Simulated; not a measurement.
Records of electronic-structure calculations.

```xyz
3
Lattice="3.743 0.000 0.000 -1.871 3.241 0.000 0.000 0.000 20.672" Properties=species:S:1:pos:R:3 subject="1T-PdSTe monolayer in a perpendicular field" method="plane-wave DFT, PBE-D3(BJ), built-in PAW (and 1 further level or step)" program="unnamed code" settings_of_one_run="cutoff 420 eV, 12×12×1 k-mesh, smearing width 0.02585 eV, 1 layers, stack 1T-PdSTe monolayer, PAW set soft 2" cost="4 runs, 3.9 min in all on 2 threads of Intel Xeon at 2.50GHz (Skylake/Cascade Lake), shared host (the runs of this entry)" notes="The program’s warnings: xc potential rough in thin density. Semilocal functionals give gaps that are too small, and excitons are not included. Spin-orbit coupling is left out, which matters for the bands of elements this heavy." gap_without_field="0.295 eV" ionisation_energy_upper_face="6.07 eV" electron_affinity_upper_face="5.77 eV" step_between_the_vacuum_levels="1.51 eV" equivalent_conductor_thickness_atoms_held="5.09 Å"
Te    1.871    1.080    9.000
Pd    0.000    0.000   10.482
S     0.000    2.161   11.672
```

[Logs are printed without paths, hosts, clocks, repeated set-up lines and the standing remarks that a program may print on its own settings, such as how far it seeks lower states.]

[Hosts, paths, dates, database ids (printed as entryN), source tags and the programs' standing remarks are cut or masked in the printed files.]

[Maps of the electrostatic potential energy from the program leave out the sawtooth potential of an applied field or a dipole correction, so their vacuum need not be flat; planar profiles and work functions include it.]
